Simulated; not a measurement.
## CO on Sr(110): change of the work function

Wanted: Δφ(θ) for CO/Sr(110), starting from the hollow site.

Calculated with an electronic-structure code; plane-wave DFT, PBE, built-in PAW, in the first sound run; inputs show where later runs differ.

**1. The structure**

The cell holds 5 atoms: 5 Sr. Its edges and angles: a = 6.080 Å, b = 4.299 Å, c = 26.598 Å, α = 90.0°, β = 90.0°, γ = 90.0°. Vacuum lies along c.

**2. The clean slab**

The bare slab comes first, as the zero from which every change is counted. The two lowest layers are held at bulk places and the upper ones relax. The dipole correction removes the false field that a one-sided slab makes across the periodic vacuum, so each face gets a flat vacuum level of its own.

File input.yaml:

```yaml
crystal:
  lattice:
    - [6.08, 0.0, 0.0]
    - [0.0, 4.2992092296, 0.0]
    - [0.0, 0.0, 26.5984184592]
  atoms:
    - { symbol: Sr, position: [0.0, 0.0, 0.3383659827] }
    - { symbol: Sr, position: [0.5, 0.5, 0.4191829913] }
    - { symbol: Sr, position: [0.0, 0.0, 0.5] }
    - { symbol: Sr, position: [0.5, 0.5, 0.5808170087] }
    - { symbol: Sr, position: [0.0, 0.0, 0.6616340173] }
kpoints:
  mp_grid: { grid: [5, 7, 1] }
hamiltonian:
  xc: pbe
scf:
  occupations: { method: fermi_dirac, width: 0.1 }
  convergence: { dr2_threshold: 1.0e-08 }
efield:
  axis: 3
  dipole_correction: true
  ramp_position: 0.97
  ramp_width: 0.06
relax:
  f_tol: 0.02
  max_steps: 60
  constraints: [{ sites: [0, 1] }]
output:
  write_potential: true
  write_density: true
  volumetric_format: npy
```

Command:

```
> dft run input.yaml --threads 8 --pin off --max-ram 12288MiB --backend cpu --events-out ev --progress --plain --runs-dir out
```

Numbers of over 12 decimals in the logs are rounded to 6 here.

What it wrote:

```text
Engine: dft, aarch64-unknown-linux-gnu
Pseudopotentials: kind: paw
Pseudopotential: Sr, paw, valence charge 10, recommended cutoff 420 eV (normal), Sr.paw
Functional definition: PBE
  parameter kappa = 0.804
  parameter beta = 0.066725
  exchange = pbe_x(kappa = kappa, mu = beta*pi^2/3)
  correlation = pbe_c(beta = beta)
Crystal: 5 atoms, lattice volume = 695.261 Å³
Basis set: ecut = 420 eV, 13595 PW (Γ), exchange–correlation on 90×60×360 points (8 copies of the dense FFT grid, shifted against one another)
Bands: 30, of which v1, the nominal top of the filled ones, is band 25 counted from 1 (24 counted from 0)
Symmetry: 4 space group operations
k-points: 12 of 35
Non-local potential: Sr, projectors of the file, l = 0: 3, l = 1: 2, l = 2: 2
PAW form: soft (Blöchl's): semilocal exchange-correlation on the pseudo side does not see the compensation charge
PAW one-centre angular grid: Sr, 110 points (default); XC on 64 Gauss nodes
Initial density: superposition of atomic densities (neutral atoms: chi_scale 0, normalization atom), corrected by the library's trained network
Initial wavefunctions: pseudopotential atomic-orbital guess
Functional: x = pbe(κ = 0.804, μ = 0.219515), c = pbe(β = 0.066725)
SCF iter   1: F=—  HF=-17719.960514 eV  |F-HF|=—  |Δ(HF+E_count)|=         —  Δρ=1.97e-3  dr2=8.86e-1  ethr=1.77e-3  p=0.000 e·Å  D=2.26e-14 V/Å  ΔV_dip=-0.00 eV  dr2_dipole=1.44e-10  V_vac-E_F(+/−)=2.28/2.28 eV  ⟨swp⟩=15.1  Hψ=5653  notcnv=0
efield: sawtooth ramp at fractional position 0.9700 (set: `efield.ramp_position`, or a place that a band, a saddle search or an elastic batch's reference lends), width 0.0600; the density the first Hamiltonian is built on has a dipole p = 0.000 e·Å; the dipole correction subtracts the counter field D = 2.26e-14 V/Å, which shifts the + side's vacuum level by -0.00 eV against the − side's; the planar-averaged density in the ramp window peaks in size at 1.1e-6 e/Å³
automatic band count: the SCF goes on with 35 bands, as 30 were too few: the levels above may hold too much charge
preconditioner: auto → LDOS  [metal: Δε(μ)=0.050 eV  Ē_g=2.028 eV  σ=0.100 eV  W_gap=0.12  n_scr=58 (ndim 8)  ℏωp=4.5 eV  f_vac=0.503  D(μ)=7.04/eV (n_scr^D=24)  β→1.0]
SCF iter   2: F=—  HF=-17719.903093 eV  |F-HF|=—  |Δ(HF+E_count)|=   5.74e-2  Δρ=7.47e-4  dr2=1.73e-2  ethr=1.77e-3  p=0.000 e·Å  D=6.87e-7 V/Å  ΔV_dip=-0.00 eV  dr2_dipole=9.21e-10  V_vac-E_F(+/−)=2.54/2.54 eV  ⟨swp⟩=2.2  Hψ=550  notcnv=0
SCF iter   3: F=—  HF=-17719.904657 eV  |F-HF|=—  |Δ(HF+E_count)|=   1.56e-3  Δρ=2.96e-4  dr2=3.81e-3  ethr=3.47e-5  p=0.000 e·Å  D=8.89e-7 V/Å  ΔV_dip=-0.00 eV  dr2_dipole=1.67e-10  V_vac-E_F(+/−)=2.55/2.55 eV  ⟨swp⟩=2.0  Hψ=676  notcnv=0
SCF iter   4: F=—  HF=-17719.904717 eV  |F-HF|=—  |Δ(HF+E_count)|=   6.08e-5  Δρ=9.73e-5  dr2=2.78e-4  ethr=7.62e-6  p=0.000 e·Å  D=3.77e-7 V/Å  ΔV_dip=-0.00 eV  dr2_dipole=7.68e-11  V_vac-E_F(+/−)=2.58/2.58 eV  ⟨swp⟩=2.8  Hψ=624  notcnv=0
SCF iter   5: F=—  HF=-17719.904773 eV  |F-HF|=—  |Δ(HF+E_count)|=   5.59e-5  Δρ=3.95e-5  dr2=2.50e-5  ethr=5.55e-7  p=0.000 e·Å  D=8.67e-8 V/Å  ΔV_dip=-0.00 eV  dr2_dipole=4.04e-12  V_vac-E_F(+/−)=2.59/2.59 eV  ⟨swp⟩=2.0  Hψ=623  notcnv=0
SCF iter   6: F=—  HF=-17719.904765 eV  |F-HF|=—  |Δ(HF+E_count)|=   7.68e-6  Δρ=1.54e-5  dr2=3.52e-6  ethr=5.01e-8  p=-0.000 e·Å  D=-4.57e-9 V/Å  ΔV_dip=0.00 eV  dr2_dipole=4.04e-13  V_vac-E_F(+/−)=2.60/2.60 eV  ⟨swp⟩=2.2  Hψ=721  notcnv=0
SCF iter   7: F=—  HF=-17719.904652 eV  |F-HF|=—  |Δ(HF+E_count)|=   1.13e-4  Δρ=4.31e-6  dr2=2.80e-7  ethr=7.03e-9  p=-0.000 e·Å  D=-2.20e-8 V/Å  ΔV_dip=0.00 eV  dr2_dipole=2.96e-13  V_vac-E_F(+/−)=2.60/2.60 eV  ⟨swp⟩=2.1  Hψ=703  notcnv=0
SCF iter   8: F=—  HF=-17719.904652 eV  |F-HF|=—  |Δ(HF+E_count)|=   2.20e-7  Δρ=1.53e-6  dr2=3.56e-8  ethr=5.60e-10  p=-0.000 e·Å  D=-4.36e-9 V/Å  ΔV_dip=0.00 eV  dr2_dipole=1.11e-15  V_vac-E_F(+/−)=2.60/2.60 eV  ⟨swp⟩=2.7  Hψ=747  notcnv=0
SCF iter   9: F=-17719.904652 eV  HF=-17719.904652 eV  |F-HF|=3.27e-10  |Δ(HF+E_count)|=   9.17e-9  Δρ=3.94e-7  dr2=1.84e-9  ethr=2.00e-11  p=-0.000 e·Å  D=-5.55e-10 V/Å  ΔV_dip=0.00 eV  dr2_dipole=3.86e-14  V_vac-E_F(+/−)=2.60/2.60 eV  ⟨swp⟩=10.9  Hψ=3101  notcnv=0
SCF 1 converged in 9 iterations: F = -17719.904652 eV  dr2 = 1.84e-9
  greatest PAW one-centre occupation: 0.988 electrons in one spin orbital (limit 2), on the Sr atom at site 0 (counted from 0), in its partial waves of l = 0
relax step   1: F+E_penalty+E_count = -17719.90465250 eV  Δ(F+E_penalty+E_count) = +0.000e0 eV  max|allowed force component| = 6.824e-2 eV/Å  Δτ_max = 0.0000 Å  (9 SCF iters, accepted)
Bands: 35, of which v1, the nominal top of the filled ones, is band 25 counted from 1 (24 counted from 0)
Initial density: handed on by an earlier stage of this run
Initial wavefunctions: those handed on with the density
iter 1 solved again at ethr=5.71e-5 eV; its pass at ethr=3.10e-3 eV (dr2=2.85e-2 eV) is discarded
SCF iter   1: F=—  HF=-17719.909044 eV  |F-HF|=—  |Δ(HF+E_count)|=         —  Δρ=3.81e-4  dr2=1.46e-2  ethr=5.71e-5  p=-0.000 e·Å  D=-3.04e-10 V/Å  ΔV_dip=0.00 eV  dr2_dipole=2.89e-3  V_vac-E_F(+/−)=2.60/2.60 eV  ⟨swp⟩=2.0  Hψ=1423  notcnv=0
efield: sawtooth ramp at fractional position 0.9700 (set: `efield.ramp_position`, or a place that a band, a saddle search or an elastic batch's reference lends), width 0.0600; the density the first Hamiltonian is built on has a dipole p = -0.000 e·Å; the dipole correction subtracts the counter field D = -3.04e-10 V/Å, which shifts the + side's vacuum level by +0.00 eV against the − side's; the planar-averaged density in the ramp window peaks in size at 7.3e-7 e/Å³
preconditioner: auto → LDOS  [metal: Δε(μ)=0.029 eV  Ē_g=2.097 eV  σ=0.100 eV  W_gap=0.07  n_scr=58 (ndim 8)  ℏωp=4.5 eV  f_vac=0.502  D(μ)=7.06/eV (n_scr^D=24)  β→1.0]
SCF iter   2: F=—  HF=-17719.908388 eV  |F-HF|=—  |Δ(HF+E_count)|=   6.56e-4  Δρ=1.06e-4  dr2=3.60e-4  ethr=2.93e-5  p=0.002 e·Å  D=6.34e-4 V/Å  ΔV_dip=-0.02 eV  dr2_dipole=6.37e-5  V_vac-E_F(+/−)=2.58/2.60 eV  ⟨swp⟩=1.4  Hψ=427  notcnv=0
SCF iter   3: F=—  HF=-17719.908439 eV  |F-HF|=—  |Δ(HF+E_count)|=   5.08e-5  Δρ=4.61e-5  dr2=6.00e-5  ethr=7.19e-7  p=0.001 e·Å  D=2.26e-4 V/Å  ΔV_dip=-0.01 eV  dr2_dipole=5.11e-9  V_vac-E_F(+/−)=2.59/2.60 eV  ⟨swp⟩=2.2  Hψ=712  notcnv=0
SCF iter   4: F=—  HF=-17719.908428 eV  |F-HF|=—  |Δ(HF+E_count)|=   1.03e-5  Δρ=2.82e-5  dr2=1.17e-5  ethr=1.20e-7  p=0.000 e·Å  D=5.86e-5 V/Å  ΔV_dip=-0.00 eV  dr2_dipole=2.08e-7  V_vac-E_F(+/−)=2.60/2.60 eV  ⟨swp⟩=2.0  Hψ=666  notcnv=0
SCF iter   5: F=—  HF=-17719.908429 eV  |F-HF|=—  |Δ(HF+E_count)|=   1.04e-6  Δρ=3.98e-6  dr2=3.79e-7  ethr=2.34e-8  p=-0.000 e·Å  D=-2.46e-5 V/Å  ΔV_dip=0.00 eV  dr2_dipole=7.02e-8  V_vac-E_F(+/−)=2.60/2.60 eV  ⟨swp⟩=2.0  Hψ=670  notcnv=0
SCF iter   6: F=—  HF=-17719.908324 eV  |F-HF|=—  |Δ(HF+E_count)|=   1.06e-4  Δρ=1.47e-6  dr2=3.99e-8  ethr=7.59e-10  p=-0.000 e·Å  D=-4.05e-5 V/Å  ΔV_dip=0.00 eV  dr2_dipole=2.79e-9  V_vac-E_F(+/−)=2.60/2.60 eV  ⟨swp⟩=2.8  Hψ=667  notcnv=0
SCF iter   7: F=-17719.908324 eV  HF=-17719.908324 eV  |F-HF|=7.20e-10  |Δ(HF+E_count)|=   1.32e-8  Δρ=3.82e-7  dr2=2.28e-9  ethr=2.00e-11  p=-0.000 e·Å  D=-4.43e-5 V/Å  ΔV_dip=0.00 eV  dr2_dipole=1.33e-10  V_vac-E_F(+/−)=2.60/2.60 eV  ⟨swp⟩=11.2  Hψ=3178  notcnv=0
SCF 2 converged in 7 iterations: F = -17719.908324 eV  dr2 = 2.28e-9
  greatest PAW one-centre occupation: 0.988 electrons in one spin orbital (limit 2), on the Sr atom at site 4 (counted from 0), in its partial waves of l = 0
relax step   2: F+E_penalty+E_count = -17719.90832360 eV  Δ(F+E_penalty+E_count) = -3.671e-3 eV  max|allowed force component| = 4.628e-2 eV/Å  Δτ_max = 0.0574 Å  (7 SCF iters, accepted)
SCF iter   1: F=—  HF=-17719.910923 eV  |F-HF|=—  |Δ(HF+E_count)|=         —  Δρ=6.38e-4  dr2=4.15e-2  ethr=8.39e-4  p=-0.000 e·Å  D=-4.43e-5 V/Å  ΔV_dip=0.00 eV  dr2_dipole=1.01e-2  V_vac-E_F(+/−)=2.61/2.61 eV  ⟨swp⟩=7.0  Hψ=1237  notcnv=0
efield: sawtooth ramp at fractional position 0.9700 (set: `efield.ramp_position`, or a place that a band, a saddle search or an elastic batch's reference lends), width 0.0600; the density the first Hamiltonian is built on has a dipole p = -0.000 e·Å; the dipole correction subtracts the counter field D = -4.43e-5 V/Å, which shifts the + side's vacuum level by +0.00 eV against the − side's; the planar-averaged density in the ramp window peaks in size at 7.1e-7 e/Å³
preconditioner: auto → LDOS  [metal: Δε(μ)=0.036 eV  Ē_g=2.085 eV  σ=0.100 eV  W_gap=0.09  n_scr=58 (ndim 8)  ℏωp=4.5 eV  f_vac=0.506  D(μ)=7.02/eV (n_scr^D=24)  β→1.0]
SCF iter   2: F=—  HF=-17719.910676 eV  |F-HF|=—  |Δ(HF+E_count)|=   2.47e-4  Δρ=1.84e-4  dr2=3.59e-3  ethr=8.30e-5  p=0.005 e·Å  D=1.29e-3 V/Å  ΔV_dip=-0.03 eV  dr2_dipole=1.91e-3  V_vac-E_F(+/−)=2.57/2.60 eV  ⟨swp⟩=2.2  Hψ=588  notcnv=0
SCF iter   3: F=—  HF=-17719.910792 eV  |F-HF|=—  |Δ(HF+E_count)|=   1.16e-4  Δρ=7.26e-5  dr2=1.79e-4  ethr=7.19e-6  p=0.002 e·Å  D=4.07e-4 V/Å  ΔV_dip=-0.01 eV  dr2_dipole=2.69e-5  V_vac-E_F(+/−)=2.59/2.60 eV  ⟨swp⟩=1.8  Hψ=442  notcnv=0
SCF iter   4: F=—  HF=-17719.910836 eV  |F-HF|=—  |Δ(HF+E_count)|=   4.37e-5  Δρ=4.44e-5  dr2=4.99e-5  ethr=3.58e-7  p=-0.000 e·Å  D=-3.32e-5 V/Å  ΔV_dip=0.00 eV  dr2_dipole=2.41e-6  V_vac-E_F(+/−)=2.60/2.60 eV  ⟨swp⟩=2.4  Hψ=705  notcnv=0
SCF iter   5: F=—  HF=-17719.910808 eV  |F-HF|=—  |Δ(HF+E_count)|=   2.80e-5  Δρ=9.45e-6  dr2=5.78e-6  ethr=9.98e-8  p=-0.000 e·Å  D=-1.11e-4 V/Å  ΔV_dip=0.00 eV  dr2_dipole=1.63e-6  V_vac-E_F(+/−)=2.60/2.60 eV  ⟨swp⟩=2.0  Hψ=599  notcnv=0
SCF iter   6: F=—  HF=-17719.910688 eV  |F-HF|=—  |Δ(HF+E_count)|=   1.20e-4  Δρ=2.93e-6  dr2=1.19e-7  ethr=1.16e-8  p=-0.001 e·Å  D=-1.61e-4 V/Å  ΔV_dip=0.00 eV  dr2_dipole=3.19e-10  V_vac-E_F(+/−)=2.60/2.60 eV  ⟨swp⟩=2.0  Hψ=511  notcnv=0
SCF iter   7: F=—  HF=-17719.910688 eV  |F-HF|=—  |Δ(HF+E_count)|=   4.27e-8  Δρ=7.51e-7  dr2=1.11e-8  ethr=2.00e-11  p=-0.001 e·Å  D=-1.74e-4 V/Å  ΔV_dip=0.00 eV  dr2_dipole=1.06e-9  V_vac-E_F(+/−)=2.60/2.60 eV  ⟨swp⟩=11.8  Hψ=3407  notcnv=0
SCF iter   8: F=-17719.910688 eV  HF=-17719.910688 eV  |F-HF|=1.29e-9  |Δ(HF+E_count)|=   4.09e-9  Δρ=3.52e-7  dr2=1.98e-9  ethr=2.00e-11  p=-0.001 e·Å  D=-1.74e-4 V/Å  ΔV_dip=0.00 eV  dr2_dipole=1.67e-10  V_vac-E_F(+/−)=2.60/2.60 eV  ⟨swp⟩=10.4  Hψ=2773  notcnv=0
SCF 3 converged in 8 iterations: F = -17719.910688 eV  dr2 = 1.98e-9
relax step   3: F+E_penalty+E_count = -17719.91068772 eV  Δ(F+E_penalty+E_count) = -2.364e-3 eV  max|allowed force component| = 3.229e-3 eV/Å  Δτ_max = 0.1028 Å  (8 SCF iters, accepted)
NSCF: frozen V_eff on 12 k-points
the band table was solved once a step of the walk had ended and its energy, with any forces and stress, was formed, with the checks that follow a solve (2354 applications of the Hamiltonian). They found nothing against the state; the energy, forces and stress were not computed again (output.eigenvalues in the input reference)
WARN: The output density's exchange-correlation potential varies sharply where the density is thin. Do not read a vacuum level from v_tot or v_xc, or from such a field of the output density. On a cell that repeats whose density bears no net charge and no dipole along the vacuum's axis use v_es (v_loc + v_h of the components); under efield.dipole_correction with no amplitude use v_es + v_field, which holds any externa [...]
SCF converged after 8 iterations
Free energy (F): -17719.910688 eV
Harris-Foulkes:  -17719.910688 eV  (|F-HF|=1.29e-9)
Internal energy: -17719.676425 eV  (E = F + TS)
E sigma→0 (E₀):  -17719.793556 eV
Entropy (-TS):   -0.234263 eV (-46.853 meV/atom)
Fermi energy:    0.521586 eV
Dipole field:    D = -0.000165 V/Å  (p = -0.000634 e·Å, saw-weighted, corrected)
Work function:   Φ+ = 2.6023 eV   Φ− = 2.5979 eV
Levels:          The Fermi level and band energies are counted from a zero that moves with the ramp; work functions are not
--- Per-component energies (eV) ---
  E_band       = -918.417114
  E_kinetic    = 1203.438158
  E_local      = -18087.069217  (includes V_loc(G=0)·N_el)
  E_nonlocal   = 1014.875268
  E_hartree    = 7973.460487
  E_xc         = -853.687105
  E_vxc        = -792.957037  (∫ρ·V_xc dr)
  E_paw        = -13473.628712  (= ΣΔE_a)
  E_vpaw       = -203.622163  (= ΣTr[D̂ρ^β])
  E_aug_tail   = -0.000006  (compensation charges beyond the density's cutoff)
  E_efield     = 0.000000  (sawtooth field / dipole correction)
  E_vefield    = -0.000521  (∫n·V_field dr)
  E_ewald      = 4502.934702
  E_smearing   = -0.234263  (= −TS)
  E_closure    = 0.000000  (closes the sum)
  Σ components = -17719.910688   (vs F -17719.910688, Δ=0.00e0)
--- Forces (eV/Å), atoms counted from 1 ---
  atom   1  Sr     0.00000000     0.00000000     0.04449179
  atom   2  Sr     0.00000000    -0.00000000    -0.04809170
  atom   3  Sr     0.00000000    -0.00000000    -0.00170732
  atom   4  Sr     0.00000000     0.00000000     0.00207146
  atom   5  Sr     0.00000000     0.00000000     0.00322918
  max |Σ_I F_I| component: 6.59e-6 eV/Å
--- Band table (eV; the first three rows and the last of 12) ---
  k-point 0: bands = [... 21 lower, -2.1132, -1.0489, 0.0394, 0.1377, 0.7367, 0.7671, 1.3031, 1.3643, ... 6 higher]
  k-point 1: bands = [... 21 lower, -1.9118, -0.8654, 0.1928, 0.3057, 0.8322, 0.8631, 1.2225, 1.2856, ... 6 higher]
  k-point 2: bands = [... 21 lower, -1.3557, -0.4026, 0.4169, 0.5667, 0.9182, 1.0215, 1.0567, 1.1352, ... 6 higher]
  k-point 11: bands = [... 21 lower, -0.2266, -0.0354, 0.4709, 0.5286, 0.6641, 0.6709, 0.9219, 0.9998, ... 6 higher]
--- Relaxed structure (3 steps of the walk, 3 accepted, 0 SCFs on fresh bases) ---
  F+E_penalty+E_count = -17719.91068772 eV   max|allowed force component| = 3.229e-3 eV/Å
  atoms:
    - { symbol: Sr, position: [0.0, 0.0, 0.338366] }
    - { symbol: Sr, position: [0.5, 0.500000, 0.4191829913] }
    - { symbol: Sr, position: [0.0, -7.919691017629892e-19, 0.497694] }
    - { symbol: Sr, position: [0.5, 0.500000, 0.577279] }
    - { symbol: Sr, position: [0.0, -2.0683342378063415e-18, 0.655612] }
```

Wall time 11 s (8 threads of Arm Neoverse V2, shared host); peak memory 1.3 GiB.

The steps of the relaxation:

| step | energy less that of the first step (eV) | largest force component (eV/Å) |
| --- | --- | --- |
| 1 | 0.0000 | 0.0682 |
| 2 | -0.0037 | 0.0463 |
| 3 | -0.0060 | 0.0032 |

Forces are held to the 4 operations that the run works with; a distortion that breaks them can't arise in this run.

The atoms that moved most (Å):

| atom | dx | dy | dz | length |
| --- | --- | --- | --- | --- |
| Sr5 | 0.000 | 0.000 | -0.160 | 0.160 |
| Sr4 | 0.000 | 0.000 | -0.094 | 0.094 |
| Sr3 | 0.000 | 0.000 | -0.061 | 0.061 |

Numbers from this step:

```yaml
energy_at_zero_smearing: -17719.7936 eV
work_function_upper_face: 2.602 eV
dipole_along_the_normal: -6.34e-4 e·Å
```

Running mean over 2.15 Å of the planar mean; the ramp of the sawtooth is left out. Table of electron's electrostatic potential energy less the Fermi level by z:

| z (Å) | electron's electrostatic potential energy less the Fermi level (eV) |
| --- | --- |
| 3.5 | 2.60 |
| 4.0 | 2.59 |
| 4.5 | 2.59 |
| 5.0 | 2.57 |
| 5.5 | 2.53 |
| 6.0 | 2.45 |
| 6.5 | 2.25 |
| 7.0 | 1.83 |
| 7.5 | 0.772 |
| 8.0 | -1.40 |
| 8.5 | -3.25 |
| 9.0 | -3.92 |
| 9.5 | -4.08 |
| 10.0 | -4.06 |
| 10.5 | -3.99 |
| 11.0 | -3.95 |
| 11.5 | -3.99 |
| 12.0 | -4.16 |
| 12.5 | -4.15 |
| 13.0 | -4.02 |
| 13.5 | -3.99 |
| 14.0 | -4.03 |
| 14.5 | -4.03 |
| 15.0 | -3.96 |
| 15.5 | -4.00 |
| 16.0 | -4.21 |
| 16.5 | -4.37 |
| 17.0 | -4.22 |
| 17.5 | -3.91 |
| 18.0 | -3.11 |
| 18.5 | -1.10 |
| 19.0 | 0.973 |
| 19.5 | 1.91 |
| 20.0 | 2.29 |
| 20.5 | 2.47 |
| 21.0 | 2.55 |
| 21.5 | 2.58 |
| 22.0 | 2.59 |
| 22.5 | 2.60 |
| 23.0 | 2.60 |

The relaxation took 3 steps and lowered the energy by 0.0060 eV; the largest force on the free atoms ends at 0.0032 eV/Å.

The work function of the upper face is 2.60 eV.

(Part 1 of 5 ends here.)

[Logs are printed without paths, hosts, clocks, repeated set-up lines and the standing remarks that a program may print on its own settings, such as how far it seeks lower states.]

[Hosts, paths, dates, database ids (printed as entryN), source tags and the programs' standing remarks are cut or masked in the printed files.]

[Maps of the electrostatic potential energy from the program leave out the sawtooth potential of an applied field or a dipole correction, so their vacuum need not be flat; planar profiles and work functions include it.]
